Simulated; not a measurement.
## CO on Ir(100): change of the work function

Wanted: Δφ(θ) for CO/Ir(100), starting from the hollow site.

Calculated with an electronic-structure code; plane-wave DFT, PBE, built-in PAW.

**1. The starting structure**

The cell holds 4 atoms: 4 Ir. Cell: a = 2.715 Å, b = 2.715 Å, c = 23.760 Å, α = 90.0°, β = 90.0°, γ = 90.0°. Vacuum lies along c.

**2. The clean slab**

The bare slab comes first, as the zero from which every change is counted. The two lowest layers are held at bulk places and the upper ones relax. The dipole correction removes the false field that a one-sided slab makes across the periodic vacuum, so each face gets a flat vacuum level of its own.

input.yaml

```yaml
crystal:
  lattice:
    - [2.7152900398, 0.0, 0.0]
    - [0.0, 2.7152900398, 0.0]
    - [0.0, 0.0, 23.76]
  atoms:
    - { symbol: Ir, position: [0.5, 0.5, 0.3787878788] }
    - { symbol: Ir, position: [0.0, 0.0, 0.4595959596] }
    - { symbol: Ir, position: [0.5, 0.5, 0.5404040404] }
    - { symbol: Ir, position: [0.0, 0.0, 0.6212121212] }
kpoints:
  mp_grid: { grid: [11, 11, 1] }
hamiltonian:
  xc: pbe
scf:
  occupations: { method: fermi_dirac, width: 0.1 }
  convergence: { dr2_threshold: 1.0e-08 }
efield:
  axis: 3
  dipole_correction: true
  ramp_position: 0.97
  ramp_width: 0.06
relax:
  f_tol: 0.02
  max_steps: 60
  constraints: [{ sites: [0, 1] }]
output:
  write_potential: true
  write_density: true
  volumetric_format: npy
```

Command:

```bash
$ dft run input.yaml --threads 4 --pin off --max-ram 12288MiB --backend cpu --events-out ev --progress --plain --runs-dir out
```

Numbers of over 12 decimals in the logs are rounded to 6 here.

The log of the run:

```text
Engine: dft, aarch64-unknown-linux-gnu
Pseudopotentials: kind: paw
Pseudopotential: Ir, paw, valence charge 17, recommended cutoff 420 eV (normal), Ir.paw
Functional definition: PBE
  parameter kappa = 0.804
  parameter beta = 0.066725
  exchange = pbe_x(kappa = kappa, mu = beta*pi^2/3)
  correlation = pbe_c(beta = beta)
Crystal: 4 atoms, lattice volume = 175.178 Å³
Basis set: ecut = 420 eV, 3491 PW (Γ), exchange–correlation on 40×40×320 points (8 copies of the dense FFT grid, shifted against one another)
Bands: 41, of which v1, the nominal top of the filled ones, is band 34 counted from 1 (33 counted from 0)
Symmetry: 8 space group operations
k-points: 21 of 121
Non-local potential: Ir, projectors of the file, l = 0: 3, l = 1: 2, l = 2: 2, l = 3: 1
PAW form: soft (Blöchl's): semilocal exchange-correlation on the pseudo side does not see the compensation charge
PAW one-centre angular grid: Ir, 590 points (default); XC on 64 Gauss nodes
Initial density: superposition of atomic densities (neutral atoms: chi_scale 0, normalization atom), corrected by the library's trained network
Initial wavefunctions: pseudopotential atomic-orbital guess
Functional: x = pbe(κ = 0.804, μ = 0.219515), c = pbe(β = 0.066725)
SCF iter   1: F=—  HF=-47738.584378 eV  |F-HF|=—  |Δ(HF+E_count)|=         —  Δρ=7.02e-3  dr2=6.47e-1  ethr=1.77e-3  p=0.000 e·Å  D=3.95e-14 V/Å  ΔV_dip=-0.00 eV  dr2_dipole=9.02e-7  V_vac-E_F(+/−)=5.13/5.13 eV  ⟨swp⟩=8.0  Hψ=3854  notcnv=0
efield: sawtooth ramp at fractional position 0.9700 (set: `efield.ramp_position`, or a place that a band, a saddle search or an elastic batch's reference lends), width 0.0600; the density the first Hamiltonian is built on has a dipole p = 0.000 e·Å; the dipole correction subtracts the counter field D = 3.95e-14 V/Å, which shifts the + side's vacuum level by -0.00 eV against the − side's; the planar-averaged density in the ramp window peaks in size at 9.4e-7 e/Å³
preconditioner: auto → LDOS  [metal: Δε(μ)=0.019 eV  Ē_g=5.964 eV  σ=0.100 eV  W_gap=0.05  n_scr=28 (ndim 8)  ℏωp=16.8 eV  f_vac=0.604  D(μ)=5.51/eV (n_scr^D=38)  β→1.0]
SCF iter   2: F=—  HF=-47738.564760 eV  |F-HF|=—  |Δ(HF+E_count)|=   1.96e-2  Δρ=3.60e-3  dr2=3.62e-2  ethr=9.52e-4  p=-0.000 e·Å  D=-5.24e-5 V/Å  ΔV_dip=0.00 eV  dr2_dipole=8.06e-7  V_vac-E_F(+/−)=5.47/5.47 eV  ⟨swp⟩=2.4  Hψ=1196  notcnv=0  defer=1
SCF iter   3: F=—  HF=-47738.564211 eV  |F-HF|=—  |Δ(HF+E_count)|=   5.49e-4  Δρ=2.20e-3  dr2=2.18e-2  ethr=5.32e-5  p=-0.000 e·Å  D=-8.48e-6 V/Å  ΔV_dip=0.00 eV  dr2_dipole=7.94e-8  V_vac-E_F(+/−)=5.45/5.45 eV  ⟨swp⟩=3.1  Hψ=1782  notcnv=0  defer=1
SCF iter   4: F=—  HF=-47738.560125 eV  |F-HF|=—  |Δ(HF+E_count)|=   4.09e-3  Δρ=3.44e-4  dr2=3.36e-4  ethr=3.20e-5  p=-0.000 e·Å  D=-1.22e-5 V/Å  ΔV_dip=0.00 eV  dr2_dipole=3.89e-8  V_vac-E_F(+/−)=5.51/5.51 eV  ⟨swp⟩=2.0  Hψ=1265  notcnv=0  defer=1
SCF iter   5: F=—  HF=-47738.560137 eV  |F-HF|=—  |Δ(HF+E_count)|=   1.26e-5  Δρ=1.58e-4  dr2=1.77e-4  ethr=4.94e-7  p=-0.000 e·Å  D=-6.35e-6 V/Å  ΔV_dip=0.00 eV  dr2_dipole=6.19e-9  V_vac-E_F(+/−)=5.53/5.53 eV  ⟨swp⟩=3.0  Hψ=1658  notcnv=0  defer=1
SCF iter   6: F=—  HF=-47738.560118 eV  |F-HF|=—  |Δ(HF+E_count)|=   1.93e-5  Δρ=5.79e-5  dr2=8.80e-6  ethr=2.60e-7  p=-0.000 e·Å  D=-8.23e-7 V/Å  ΔV_dip=0.00 eV  dr2_dipole=2.86e-10  V_vac-E_F(+/−)=5.55/5.55 eV  ⟨swp⟩=2.0  Hψ=1260  notcnv=0  defer=1
SCF iter   7: F=—  HF=-47738.560160 eV  |F-HF|=—  |Δ(HF+E_count)|=   4.15e-5  Δρ=1.69e-5  dr2=6.58e-7  ethr=1.29e-8  p=-0.000 e·Å  D=-2.67e-7 V/Å  ΔV_dip=0.00 eV  dr2_dipole=1.72e-10  V_vac-E_F(+/−)=5.55/5.55 eV  ⟨swp⟩=2.8  Hψ=1533  notcnv=0  defer=1
SCF iter   8: F=—  HF=-47738.560161 eV  |F-HF|=—  |Δ(HF+E_count)|=   1.75e-6  Δρ=5.60e-6  dr2=7.29e-8  ethr=9.67e-10  p=-0.000 e·Å  D=-9.17e-8 V/Å  ΔV_dip=0.00 eV  dr2_dipole=1.41e-11  V_vac-E_F(+/−)=5.55/5.55 eV  ⟨swp⟩=2.4  Hψ=1435  notcnv=0  defer=1
SCF iter   9: F=-47738.560162 eV  HF=-47738.560161 eV  |F-HF|=1.85e-8  |Δ(HF+E_count)|=   9.74e-8  Δρ=1.56e-6  dr2=4.84e-9  ethr=1.47e-11  p=-0.000 e·Å  D=-5.29e-8 V/Å  ΔV_dip=0.00 eV  dr2_dipole=1.64e-12  V_vac-E_F(+/−)=5.55/5.55 eV  ⟨swp⟩=11.0  Hψ=6817  notcnv=0
SCF 1 converged in 9 iterations: F = -47738.560162 eV  dr2 = 4.84e-9
  greatest PAW one-centre occupation: 1.000 electrons in one spin orbital (limit 2), on the Ir atom at site 1 (counted from 0), in its partial waves of l = 0
relax step   1: F+E_penalty+E_count = -47738.56016151 eV  Δ(F+E_penalty+E_count) = +0.000e0 eV  max|allowed force component| = 8.575e-1 eV/Å  Δτ_max = 0.0000 Å  (9 SCF iters, accepted)
Initial density: handed on by an earlier stage of this run
Initial wavefunctions: those handed on with the density
iter 1 solved again at ethr=2.87e-4 eV; its pass at ethr=3.10e-3 eV (dr2=1.95e-1 eV) is discarded
SCF iter   1: F=—  HF=-47738.577530 eV  |F-HF|=—  |Δ(HF+E_count)|=         —  Δρ=5.24e-3  dr2=1.84e-1  ethr=2.87e-4  p=0.000 e·Å  D=1.70e-8 V/Å  ΔV_dip=-0.00 eV  dr2_dipole=5.01e-2  V_vac-E_F(+/−)=5.53/5.53 eV  ⟨swp⟩=2.0  Hψ=3250  notcnv=0  defer=1
efield: sawtooth ramp at fractional position 0.9700 (set: `efield.ramp_position`, or a place that a band, a saddle search or an elastic batch's reference lends), width 0.0600; the density the first Hamiltonian is built on has a dipole p = 0.000 e·Å; the dipole correction subtracts the counter field D = 1.70e-8 V/Å, which shifts the + side's vacuum level by -0.00 eV against the − side's; the planar-averaged density in the ramp window peaks in size at 5.0e-6 e/Å³
preconditioner: auto → LDOS  [metal: Δε(μ)=0.011 eV  Ē_g=6.069 eV  σ=0.100 eV  W_gap=0.03  n_scr=28 (ndim 8)  ℏωp=16.8 eV  f_vac=0.605  D(μ)=5.74/eV (n_scr^D=38)  β→1.0]
SCF iter   2: F=—  HF=-47738.577158 eV  |F-HF|=—  |Δ(HF+E_count)|=   3.73e-4  Δρ=2.77e-3  dr2=3.07e-2  ethr=2.71e-4  p=0.002 e·Å  D=2.18e-3 V/Å  ΔV_dip=-0.05 eV  dr2_dipole=1.14e-4  V_vac-E_F(+/−)=5.53/5.58 eV  ⟨swp⟩=2.0  Hψ=1377  notcnv=0  defer=1
SCF iter   3: F=—  HF=-47738.569072 eV  |F-HF|=—  |Δ(HF+E_count)|=   8.09e-3  Δρ=5.76e-4  dr2=1.57e-3  ethr=4.51e-5  p=0.001 e·Å  D=8.77e-4 V/Å  ΔV_dip=-0.02 eV  dr2_dipole=2.30e-4  V_vac-E_F(+/−)=5.56/5.58 eV  ⟨swp⟩=2.4  Hψ=1384  notcnv=0  defer=1
SCF iter   4: F=—  HF=-47738.568828 eV  |F-HF|=—  |Δ(HF+E_count)|=   2.44e-4  Δρ=1.79e-4  dr2=1.32e-4  ethr=2.31e-6  p=0.001 e·Å  D=8.01e-4 V/Å  ΔV_dip=-0.02 eV  dr2_dipole=1.18e-5  V_vac-E_F(+/−)=5.56/5.58 eV  ⟨swp⟩=2.9  Hψ=1579  notcnv=0  defer=1
[...]
SCF iter   2: F=—  HF=-47738.586947 eV  |F-HF|=—  |Δ(HF+E_count)|=   1.01e-3  Δρ=1.24e-3  dr2=7.43e-3  ethr=9.36e-5  p=-0.000 e·Å  D=-9.14e-5 V/Å  ΔV_dip=0.00 eV  dr2_dipole=4.11e-4  V_vac-E_F(+/−)=5.58/5.58 eV  ⟨swp⟩=2.0  Hψ=1370  notcnv=0  defer=1
SCF iter   3: F=—  HF=-47738.585300 eV  |F-HF|=—  |Δ(HF+E_count)|=   1.65e-3  Δρ=2.94e-4  dr2=4.73e-4  ethr=1.09e-5  p=0.000 e·Å  D=3.75e-4 V/Å  ΔV_dip=-0.01 eV  dr2_dipole=1.06e-4  V_vac-E_F(+/−)=5.57/5.58 eV  ⟨swp⟩=2.8  Hψ=1483  notcnv=0  defer=1
SCF iter   4: F=—  HF=-47738.585262 eV  |F-HF|=—  |Δ(HF+E_count)|=   3.87e-5  Δρ=8.64e-5  dr2=2.12e-5  ethr=6.96e-7  p=0.000 e·Å  D=3.21e-4 V/Å  ΔV_dip=-0.01 eV  dr2_dipole=2.28e-6  V_vac-E_F(+/−)=5.57/5.58 eV  ⟨swp⟩=2.4  Hψ=1401  notcnv=0  defer=1
SCF iter   5: F=—  HF=-47738.585282 eV  |F-HF|=—  |Δ(HF+E_count)|=   1.98e-5  Δρ=3.51e-5  dr2=1.43e-6  ethr=3.12e-8  p=0.000 e·Å  D=3.84e-4 V/Å  ΔV_dip=-0.01 eV  dr2_dipole=1.89e-9  V_vac-E_F(+/−)=5.57/5.58 eV  ⟨swp⟩=2.3  Hψ=1298  notcnv=0  defer=1
SCF iter   6: F=—  HF=-47738.585293 eV  |F-HF|=—  |Δ(HF+E_count)|=   1.10e-5  Δρ=9.20e-6  dr2=2.52e-7  ethr=2.11e-9  p=0.000 e·Å  D=4.40e-4 V/Å  ΔV_dip=-0.01 eV  dr2_dipole=2.57e-9  V_vac-E_F(+/−)=5.56/5.58 eV  ⟨swp⟩=2.2  Hψ=1520  notcnv=0  defer=1
SCF iter   7: F=—  HF=-47738.585293 eV  |F-HF|=—  |Δ(HF+E_count)|=   4.83e-7  Δρ=3.72e-6  dr2=4.57e-8  ethr=3.71e-10  p=0.000 e·Å  D=4.57e-4 V/Å  ΔV_dip=-0.01 eV  dr2_dipole=1.22e-11  V_vac-E_F(+/−)=5.56/5.57 eV  ⟨swp⟩=2.6  Hψ=1464  notcnv=0  defer=1
SCF iter   8: F=-47738.585293 eV  HF=-47738.585293 eV  |F-HF|=1.40e-8  |Δ(HF+E_count)|=   5.83e-8  Δρ=1.26e-6  dr2=5.38e-9  ethr=1.47e-11  p=0.000 e·Å  D=4.76e-4 V/Å  ΔV_dip=-0.01 eV  dr2_dipole=2.68e-10  V_vac-E_F(+/−)=5.56/5.57 eV  ⟨swp⟩=11.1  Hψ=6625  notcnv=0
SCF 3 converged in 8 iterations: F = -47738.585293 eV  dr2 = 5.38e-9
relax step   3: F+E_penalty+E_count = -47738.58529312 eV  Δ(F+E_penalty+E_count) = -1.642e-2 eV  max|allowed force component| = 3.401e-2 eV/Å  Δτ_max = 0.0287 Å  (8 SCF iters, accepted)
[...]
relax step   4: F+E_penalty+E_count = -47738.58520070 eV  Δ(F+E_penalty+E_count) = +9.242e-5 eV  max|allowed force component| = 2.848e-2 eV/Å  Δτ_max = 0.0091 Å  (7 SCF iters, rejected (line search))
SCF iter   1: F=—  HF=-47738.585387 eV  |F-HF|=—  |Δ(HF+E_count)|=         —  Δρ=3.78e-4  dr2=1.21e-3  ethr=1.42e-5  p=0.000 e·Å  D=5.01e-4 V/Å  ΔV_dip=-0.01 eV  dr2_dipole=3.97e-4  V_vac-E_F(+/−)=5.56/5.57 eV  ⟨swp⟩=2.1  Hψ=1721  notcnv=0  defer=1
efield: sawtooth ramp at fractional position 0.9700 (set: `efield.ramp_position`, or a place that a band, a saddle search or an elastic batch's reference lends), width 0.0600; the density the first Hamiltonian is built on has a dipole p = 0.000 e·Å; the dipole correction subtracts the counter field D = 5.01e-4 V/Å, which shifts the + side's vacuum level by -0.01 eV against the − side's; the planar-averaged density in the ramp window peaks in size at 4.2e-6 e/Å³
preconditioner: auto → LDOS  [metal: Δε(μ)=0.027 eV  Ē_g=6.023 eV  σ=0.100 eV  W_gap=0.07  n_scr=28 (ndim 8)  ℏωp=16.8 eV  f_vac=0.604  D(μ)=5.74/eV (n_scr^D=38)  β→1.0]
SCF iter   2: F=—  HF=-47738.585325 eV  |F-HF|=—  |Δ(HF+E_count)|=   6.21e-5  Δρ=1.09e-4  dr2=1.02e-4  ethr=1.77e-6  p=0.000 e·Å  D=4.51e-4 V/Å  ΔV_dip=-0.01 eV  dr2_dipole=2.77e-5  V_vac-E_F(+/−)=5.56/5.57 eV  ⟨swp⟩=2.0  Hψ=1367  notcnv=0  defer=1
SCF iter   3: F=—  HF=-47738.585329 eV  |F-HF|=—  |Δ(HF+E_count)|=   4.04e-6  Δρ=8.07e-5  dr2=2.26e-5  ethr=1.50e-7  p=0.000 e·Å  D=4.68e-4 V/Å  ΔV_dip=-0.01 eV  dr2_dipole=4.24e-8  V_vac-E_F(+/−)=5.56/5.57 eV  ⟨swp⟩=3.0  Hψ=1693  notcnv=0  defer=1
SCF iter   4: F=—  HF=-47738.585340 eV  |F-HF|=—  |Δ(HF+E_count)|=   1.13e-5  Δρ=1.43e-5  dr2=7.69e-7  ethr=3.33e-8  p=0.000 e·Å  D=4.52e-4 V/Å  ΔV_dip=-0.01 eV  dr2_dipole=1.37e-8  V_vac-E_F(+/−)=5.56/5.57 eV  ⟨swp⟩=2.4  Hψ=1450  notcnv=0  defer=1
SCF iter   5: F=—  HF=-47738.585351 eV  |F-HF|=—  |Δ(HF+E_count)|=   1.08e-5  Δρ=4.45e-6  dr2=3.67e-8  ethr=1.13e-9  p=0.000 e·Å  D=4.70e-4 V/Å  ΔV_dip=-0.01 eV  dr2_dipole=1.36e-9  V_vac-E_F(+/−)=5.56/5.57 eV  ⟨swp⟩=2.5  Hψ=1580  notcnv=0  defer=1
SCF iter   6: F=-47738.585351 eV  HF=-47738.585351 eV  |F-HF|=3.20e-8  |Δ(HF+E_count)|=   1.94e-7  Δρ=1.42e-6  dr2=7.63e-9  ethr=1.47e-11  p=0.000 e·Å  D=4.75e-4 V/Å  ΔV_dip=-0.01 eV  dr2_dipole=3.51e-10  V_vac-E_F(+/−)=5.56/5.57 eV  ⟨swp⟩=10.8  Hψ=6610  notcnv=0
SCF 5 converged in 6 iterations: F = -47738.585351 eV  dr2 = 7.63e-9
relax step   5: F+E_penalty+E_count = -47738.58535135 eV  Δ(F+E_penalty+E_count) = -5.823e-5 eV  max|allowed force component| = 3.086e-4 eV/Å  Δτ_max = 0.0035 Å  (6 SCF iters, accepted)
NSCF: frozen V_eff on 21 k-points
the band table was solved once a step of the walk had ended and its energy, with any forces and stress, was formed, with the checks that follow a solve (4279 applications of the Hamiltonian). They found nothing against the state; the energy, forces and stress were not computed again (output.eigenvalues in the input reference)
WARN: The output density's exchange-correlation potential varies sharply where the density is thin. Do not read a vacuum level from v_tot or v_xc, or from such a field of the output density. On a cell that repeats whose density bears no net charge and no dipole along the vacuum's axis use v_es (v_loc + v_h of the components); under efield.dipole_correction with no amplitude use v_es + v_field, which holds any externa [...]
SCF converged after 6 iterations
Free energy (F): -47738.585351 eV
Harris-Foulkes:  -47738.585351 eV  (|F-HF|=3.20e-8)
Internal energy: -47738.399720 eV  (E = F + TS)
E sigma→0 (E₀):  -47738.492536 eV
Entropy (-TS):   -0.185631 eV (-46.408 meV/atom)
Fermi energy:    4.533024 eV
Dipole field:    D = 0.000448 V/Å  (p = 0.000434 e·Å, saw-weighted, corrected)
Work function:   Φ+ = 5.5623 eV   Φ− = 5.5729 eV
Levels:          The Fermi level and band energies are counted from a zero that moves with the ramp; work functions are not
--- Per-component energies (eV) ---
  E_band       = -1742.847619
  E_kinetic    = 2485.639137
  E_local      = -108957.000603  (includes V_loc(G=0)·N_el)
  E_nonlocal   = 292.594751
  E_hartree    = 53278.981396
  E_xc         = -1067.334510
  E_vxc        = -1194.110120  (∫ρ·V_xc dr)
  E_paw        = -36893.863222  (= ΣΔE_a)
  E_vpaw       = -927.939207  (= ΣTr[D̂ρ^β])
  E_aug_tail   = 0.000225  (compensation charges beyond the density's cutoff)
  E_efield     = 0.000000  (sawtooth field / dipole correction)
  E_vefield    = -0.000236  (∫n·V_field dr)
  E_ewald      = 43122.583107
  E_smearing   = -0.185631  (= −TS)
  E_closure    = -0.000000  (closes the sum)
  Σ components = -47738.585351   (vs F -47738.585351, Δ=0.00e0)
--- Forces (eV/Å), atoms counted from 1 ---
  atom   1  Ir     0.00000000     0.00000000     0.62766888
  atom   2  Ir     0.00000000     0.00000000    -0.62706372
  atom   3  Ir    -0.00000000     0.00000000    -0.00030859
  atom   4  Ir    -0.00000000     0.00000000    -0.00027232
  max |Σ_I F_I| component: 2.42e-5 eV/Å
--- Band table (eV; the first three rows and the last of 21) ---
  k-point 0: bands = [... 30 lower, 3.1853, 3.6896, 4.3762, 4.4577, 4.4577, 4.6555, 5.3321, 5.5797, ... 3 higher]
  k-point 1: bands = [... 30 lower, 3.2180, 3.5807, 3.6199, 3.8227, 4.5951, 4.8457, 5.0581, 5.4072, ... 3 higher]
  k-point 2: bands = [... 30 lower, 3.1187, 3.3343, 3.3944, 3.4710, 4.3844, 4.6736, 4.7374, 5.3763, ... 3 higher]
  k-point 20: bands = [... 30 lower, 4.9491, 5.0186, 5.5535, 5.8362, 6.3439, 6.5302, 7.4516, 8.8027, ... 3 higher]
--- Relaxed structure (5 steps of the walk, 4 accepted, 0 SCFs on fresh bases) ---
  F+E_penalty+E_count = -47738.58535135 eV   max|allowed force component| = 3.086e-4 eV/Å
  atoms:
    - { symbol: Ir, position: [0.5, 0.5, 0.3787878788] }
    - { symbol: Ir, position: [0.0, 0.0, 0.4595959596] }
    - { symbol: Ir, position: [0.5, 0.5, 0.542406] }
    - { symbol: Ir, position: [0, 0.0, 0.620517] }
```

Wall time 21 s (4 threads of Arm Neoverse V1, shared host); peak memory 0.49 GiB; 82 s of CPU time.

Step by step:

| step | energy less that of the first step (eV) | largest force component (eV/Å) |
| --- | --- | --- |
| 1 | 0.0000 | 0.8575 |
| 2 | -0.0087 | 0.6937 |
| 3 | -0.0251 | 0.0340 |
| 4 | -0.0250 | 0.0285 |
| 5 | -0.0252 | 0.0003 |

Relaxation step 4 was tried and not accepted.

Forces are held to the 8 operations that the run works with; a distortion that breaks them can't arise in this run.

The atoms that moved most (Å):

| atom | dx | dy | dz | length |
| --- | --- | --- | --- | --- |
| Ir3 | 0.000 | 0.000 | 0.048 | 0.048 |
| Ir4 | 0.000 | 0.000 | -0.017 | 0.017 |

Final coordinates:

```xyz
4
Lattice="2.7153 0.0000 0.0000 0.0000 2.7153 0.0000 0.0000 0.0000 23.7600" Properties=species:S:1:pos:R:3
Ir    1.3576    1.3576    9.0000
Ir    0.0000    0.0000   10.9200
Ir    1.3576    1.3576   12.8876
Ir    0.0000    0.0000   14.7435
```

This step gave:

```yaml
energy_at_zero_smearing: -47738.4925 eV
work_function_upper_face: 5.562 eV
dipole_along_the_normal: 4.34e-4 e·Å
```

Running mean over 1.92 Å of the planar mean; the ramp of the sawtooth is left out. Table of electron's electrostatic potential energy less the Fermi level by z:

| z (Å) | electron's electrostatic potential energy less the Fermi level (eV) |
| --- | --- |
| 3 | 5.57 |
| 4 | 5.57 |
| 5 | 5.57 |
| 6 | 5.52 |
| 7 | 4.75 |
| 8 | -3.50 |
| 9 | -12.3 |
| 10 | -13.2 |
| 11 | -13.3 |
| 12 | -13.0 |
| 13 | -13.7 |
| 14 | -13.9 |
| 15 | -11.5 |
| 16 | -0.288 |
| 17 | 5.14 |
| 18 | 5.53 |
| 19 | 5.56 |
| 20 | 5.56 |

The relaxation took 5 steps and lowered the energy by 0.025 eV; the largest force on the free atoms ends at 3.1e-4 eV/Å.

The work function of the upper face is 5.56 eV.

(Part 1 of 5 ends here.)

[Logs are printed without paths, hosts, clocks, repeated set-up lines and the standing remarks that a program may print on its own settings, such as how far it seeks lower states.]

[Hosts, paths, dates, database ids (printed as entryN), source tags and the programs' standing remarks are cut or masked in the printed files.]

[Maps of the electrostatic potential energy from the program leave out the sawtooth potential of an applied field or a dipole correction, so their vacuum need not be flat; planar profiles and work functions include it.]
